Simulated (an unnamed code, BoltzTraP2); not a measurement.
# Band extrema and thermoelectric coefficients of LiCuH2 (invented, CuAu-ordered zincblende type), part 3 of 3

Wanted: the gap, valleys, effective masses and constant-relaxation-time transport of LiCuH2 (invented, CuAu-ordered zincblende type).

unnamed code; DFT LDA, scalar-relativistic, plane waves, PAW.

So far, hole density-of-states mass at 300 K (m_e): step 10 (transport from the interpolated bands) 2.36.

## 11. BoltzTraP2

A public code on the same bands checks the own sums.

This step: DFT LDA, scalar-relativistic, plane waves, PAW; rigid bands, constant relaxation time (BoltzTraP2 26.3.1).

The run is started by

```bash
> btp2 -vv -n 2 interpolate -m 5 -e -0.2 -E 0.2 boltztrap.boltztrap
> btp2 -vv -n 2 integrate interpolation.bt2 250:800:250
```

Numbers of over 12 decimals in the logs are rounded to 6 here.

What it wrote:

```text
[... loader messages cut ...]
INFO    │ successfully loaded a VASP calculation
INFO    │ Fermi energy: 0.265109
INFO    │ Number of independent second-order linear response tensors: 2
INFO    │ Nvalence (before BANDANA) = 24.0
INFO    │ BANDANA output
INFO    │ 5 -0.074438 0.085735 True
INFO    │ 6 0.034121 0.085735 True
INFO    │ 7 0.129753 0.164180 True
INFO    │ 8 0.154583 0.176674 True
INFO    │ 9 0.160134 0.195644 True
INFO    │ 10 0.171817 0.242023 True
INFO    │ 11 0.181191 0.262922 True
INFO    │ 12 0.267291 0.580980 True
INFO    │ 13 0.386876 0.638703 True
INFO    │ 14 0.433264 0.752274 True
INFO    │ 15 0.461569 0.780599 True
INFO    │ Nvalence (after BANDANA chops off low and high lying bands) = 14.0
INFO    │ there are 385 irreducible k points in the input
INFO    │ 1925 irreducible k points have been requested
INFO    │ 16 unique rotations
INFO    │ 30800 total k points in the sphere
INFO    │ 2255 irreducible k points have been generated
INFO    │ the interpolation took 0.501 s
INFO    │ about to save the results to <dir>
INFO    │ saving the results took 0.108 s
INFO    │ successfully loaded a BT2 calculation
INFO    │ Fermi energy: 0.265109
INFO    │ sucessfully loaded interpolation.bt2
INFO    │ rebuilding the bands took 0.527 s
INFO    │ computing the DOS took 0.324 s
INFO    │ smoothing the DOS took 0.000817 s
INFO    │ Temperatures: [250. 500. 750.]
INFO    │ Fermi level from DFT: 0.265109
INFO    │ Refined Fermi level: 0.265288
INFO    │ Intrinsic chemical potential for each T: [0.26571241 0.26642639 0.2672802 ]
INFO    │ Chemical potentials: [-0.0524757  -0.05207998 -0.05168426 ...  0.75756443  0.75796015
INFO    │   0.75835587]
INFO    │ computing the FD moments took 0.971 s
INFO    │ trace output file: interpolation.trace
INFO    │ conductivity/seebeck output file: interpolation.condtens
INFO    │ Hall coefficient output file: interpolation.halltens
INFO    │ JSON output file: interpolation.btj
```

Run time: 6.6 s. Hardware: 2 threads of Arm Neoverse V2, shared host; peak memory 0.39 GiB; 7.3 s of CPU time.

Resolved: 1.6 or more steps of the interpolation mesh to the thermal or Fermi wavevector, and some 400 points in the thermal shell; interpolated between the rows of .condtens and .halltens to the stated doping; y agrees with x. Transport, by row:

```tsv
T (K)	doping (cm^-3, + holes)	mu - E_VBM (eV)	S x (uV/K)	S z (uV/K)	sigma/tau x (1/(Ω m s))	sigma/tau z (1/(Ω m s))	kappa_e/tau x (W/(m K s))	kappa_e/tau z (W/(m K s))	R_H xyz, B along z (cm³/C)	resolved by the mesh
250	-1.00e21	0.538	4.5	-27.2	8.52e19	5.49e19	4.72e14	3.24e14	-0.00251	no
250	-3.00e20	0.302	-17.6	-42.2	2.70e19	1.46e19	1.37e14	1.04e14	-0.00708	no
250	-1.00e20	0.204	-135.2	-96.1	7.24e18	5.01e18	4.61e13	3.18e13	-0.0289	no
250	-3.00e19	0.1452	-138.1	-174	2.38e18	1.55e18	1.69e13	7.32e12	-0.0818	no
250	-1.00e19	0.1138	-192.2	-252	1.04e18	5.34e17	8.35e12	3.71e12	-0.16	no
250	-1.00e18	0.0807	-141.3	-209.4	3.62e17	1.63e17	1.19e13	5.59e12	-0.211	no
250	1.00e18	0.0671	20.3	-39.5	2.95e17	1.27e17	1.42e13	6.88e12	0.084	no
250	1.00e19	0.0395	297.8	287	5.00e17	2.02e17	1.01e13	4.95e12	0.411	no
250	3.00e19	0.0145	282.1	286	1.32e18	5.28e17	9.29e12	4.11e12	0.182	no
250	1.00e20	-0.0187	195.5	202.5	4.33e18	1.75e18	2.25e13	9.14e12	0.0561	no
250	3.00e20	-0.0616	124	124.7	1.25e19	5.35e18	7.32e13	2.86e13	0.0192	no
250	1.00e21	-0.1433	53.5	69.4	4.36e19	1.79e19	2.53e14	1.07e14	0.00531	no
500	-1.00e21	0.5365	-21.4	-44.3	7.97e19	5.40e19	8.66e14	5.98e14	-0.00275	no
500	-3.00e20	0.2972	-73.9	-91.5	2.47e19	1.59e19	2.78e14	1.74e14	-0.0083	no
500	-1.00e20	0.1894	-153.5	-153.1	8.75e18	5.45e18	1.09e14	6.80e13	-0.0218	no
500	-3.00e19	0.1279	-145.9	-172.5	3.76e18	2.29e18	1.37e14	6.56e13	-0.0386	no
500	-1.00e19	0.1066	-89.4	-139.4	2.98e18	1.72e18	1.64e14	7.81e13	-0.0303	no
500	-1.00e18	0.096	-44.6	-105.9	2.77e18	1.54e18	1.76e14	8.53e13	-0.0189	no
500	1.00e18	0.0939	-33.7	-96.6	2.75e18	1.51e18	1.77e14	8.65e13	-0.0156	no
500	1.00e19	0.0838	18.2	-51.5	2.67e18	1.41e18	1.83e14	9.21e13	-9.20e-5	no
500	3.00e19	0.0652	117.6	50.8	2.81e18	1.37e18	1.80e14	9.56e13	0.0287	no
500	1.00e20	0.0216	231.8	210.6	4.87e18	2.10e18	1.36e14	7.38e13	0.0412	yes
500	3.00e20	-0.037	199.5	198.8	1.30e19	5.46e18	1.67e14	7.56e13	0.0176	yes
500	1.00e21	-0.1294	126.9	129.2	4.25e19	1.80e19	4.95e14	2.07e14	0.00529	no
750	-1.00e21	0.5323	-50.2	-62.2	7.68e19	5.31e19	1.31e15	8.89e14	-0.00291	no
750	-3.00e20	0.2874	-111.7	-120.9	2.48e19	1.63e19	4.72e14	2.85e14	-0.00829	no
750	-1.00e20	0.1809	-124.3	-148.1	1.14e19	7.00e18	4.60e14	2.36e14	-0.0143	no
750	-3.00e19	0.1373	-71.5	-117	8.40e18	4.92e18	5.80e14	2.86e14	-0.0118	no
750	-1.00e19	0.1242	-41.5	-94.9	7.91e18	4.51e18	6.17e14	3.06e14	-0.0089	no
750	-1.00e18	0.1187	-27.3	-83.9	7.75e18	4.36e18	6.31e14	3.14e14	-0.00737	no
750	1.00e18	0.116	-19.7	-77.7	7.69e18	4.30e18	6.36e14	3.18e14	-0.00629	no
750	1.00e19	0.109	0.8	-60.5	7.57e18	4.16e18	6.50e14	3.28e14	-0.00389	no
750	3.00e19	0.0999	28.6	-35.7	7.51e18	4.03e18	6.61e14	3.38e14	-6.99e-4	no
750	1.00e20	0.0657	131.1	70.9	8.18e18	3.99e18	6.45e14	3.49e14	0.011	yes
750	3.00e20	9.00e-4	214.5	194.4	1.42e19	6.22e18	5.16e14	2.77e14	0.0136	yes
750	1.00e21	-0.1048	173.2	171.5	4.21e19	1.79e19	7.62e14	3.33e14	0.00514	no
```

## 12. Another input tried, k-mesh 12×12×10

In this try the input is made faulty on purpose, to show what that does.

An input tried on the way.

This step: DFT LDA, scalar-relativistic, plane waves, PAW (unnamed code).

File input.yaml:

```yaml
crystal:
  lattice:
    - [2.7604557131, 0.0, 0.0]
    - [0.0, 2.7604557131, 0.0]
    - [0.0, 0.0, 4.1091789633]
  atoms:
    - { symbol: Li, position: [0.0, 0.0, 0.0] }
    - { symbol: Cu, position: [0.5, 0.5, 0.5] }
    - { symbol: H, position: [0.0, 0.5, 0.2756865609] }
    - { symbol: H, position: [0.5, 0.0, 0.7243134391] }
kpoints:
  mp_grid: { grid: [12, 12, 10] }
hamiltonian:
  xc: lda
scf:
  occupations: { method: gaussian, width: 0.01 }
output:
  forces: true
  stress: true
  eigenvalues: true
  boltztrap: { nscf_kmesh: { kspacing: 0.1 } }
```

The run is started by

```bash
> dft run input.yaml --threads 2 --pin off --max-ram 5120MiB --backend cpu --events-out ev --progress --plain --runs-dir out
```

What it wrote:

```text
Error: YAML parse error: error: line 21 column 28: expected sequence start
  --> <input>:21:28
   |
19 |   stress: true
20 |   eigenvalues: true
21 |   boltztrap: { nscf_kmesh: { kspacing: 0.1 } }
   |                            ^ expected sequence start
```

Elapsed: 0.01 s, on 2 threads; peak memory 0.17 GiB.

The input was rejected at the start.

The program's message: “Error: YAML parse error: error: line 21 column 28: expected sequence start
  --> <input>:21:28
   |
19 |   stress: true
20 |   eigenvalues: true
21 |   boltztrap: { nscf_kmesh: { kspacing: 0.1 } } …”

The fault put into the input: a spacing typed where the band mesh wants three integers.

## 13. Results

| Item | Value |
| --- | --- |
| gap | 0.118 eV, indirect |
| valence-band maximum | Γ–M at 0.55 |
| conduction-band minimum | R |
| electron masses (mₑ) | 0.171, 0.541, 1.78 |
| electron valleys | 2 |
| hole masses (mₑ) | 0.502, 0.849, 1.67 |
| hole valleys | 4 |
| Seebeck coefficient at 300 K, n-type 1e19 cm⁻³ (x, y, z) | -219, -219, -238 µV/K |
| Seebeck coefficient at 300 K, p-type 1e19 cm⁻³ (x, y, z) | 221, 221, 160 µV/K |

What this shows: LiCuH2 (invented, CuAu-ordered zincblende type) has an indirect gap of 0.12 eV at this level, from Γ–M at 0.55 to R, with conductivity masses of 0.36 mₑ (from the curvature) for electrons and 0.80 mₑ for holes. The conduction valley is strongly anisotropic: its heaviest mass is 10 times its lightest. At 1e20 cm⁻³ and 300 K the power factor over τ is larger for holes, by a factor of 1.9; equal relaxation times are assumed, which favours heavy bands. At low doping and high temperature, carriers excited across this gap cut the Seebeck coefficient and raise the Lorenz number. Semilocal functionals usually give gaps that are too small, and light masses that are too light along with them. The structure was built on a prototype and is not known to exist; its stability against other structures was not tested.

[Launcher and loader lines and one remark on files are left out of these logs.]

[Logs are printed without paths, hosts, clocks, repeated set-up lines and the standing remarks that a program may print on its own settings, such as how far it seeks lower states.]

[Hosts, paths, dates, database ids (printed as entryN), source tags and the programs' standing remarks are cut or masked in the printed files.]
